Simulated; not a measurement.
# Does disorder add resistance in series? Pt(111) layers with 50 % Au

Two lengths of the disordered region are known. What area resistance does the third give?

Set-up. Plane waves with PAW datasets at their recommended cutoffs (420 eV for most), Fermi-Dirac smearing; ballistic transmission by layer matching. The area resistance is RA = A (h/2e²)(1/T − 1/N), with T the zone-mean transmission per spin and N the lead's channels, both averaged over a few energies near the Fermi level; for magnets each spin is taken apart, with h/e², and the two conduct in parallel. Lateral cell 2x2, PBE, a fresh random draw for each length.

Results; the value marked ? is to be predicted:

```
length (Å)  channels N  RA (fΩ m²)
      9.06       6.733       0.762
      18.1       6.733        1.29
      27.2       6.713           ?
```

Worked fit:

Ohm's law makes RA linear in the length: the slope is (1.29 − 0.762)/(18.1 − 9.06) = 0.0583 fΩ m² per Å, or 58 µΩ cm. Then 1.29 + 0.0583 × 9.06. Predicted: 1.82 fΩ m².

**The withheld run.**

1.59 fΩ m², so the prediction is 14 % too high. The three lengths together give 46 µΩ cm. The two increments are 0.53 and 0.30 fΩ m²; with one draw for each length, their difference can't be told from scatter.

**Limits.** The scatterers repeat sideways with the small cell. The slope is a raw one; a model of isotropic scattering puts it 1.00 times the bulk value over these lengths. Atoms sit unrelaxed on the host's lattice, and the pair may not mix at random in practice. Spin-orbit coupling is left out, which matters for Au and Pt.

Measured cost of this study's runs, whether or not they are used above (SCF and transmission, PBE, k-mesh 5×5×1, cutoff 420 eV), all on 8 threads of Intel Xeon 6975P-C (Granite Rapids), shared host:

| formula | atoms | wall time |
| --- | --- | --- |
| Pt4Au | 40 | 2.3 min |
| Pt5Au2 | 56 | 5.1 min |
| Pt2Au | 72 | 7.3 min |

[Logs are printed without paths, hosts, clocks, repeated set-up lines and the standing remarks that a program may print on its own settings, such as how far it seeks lower states.]
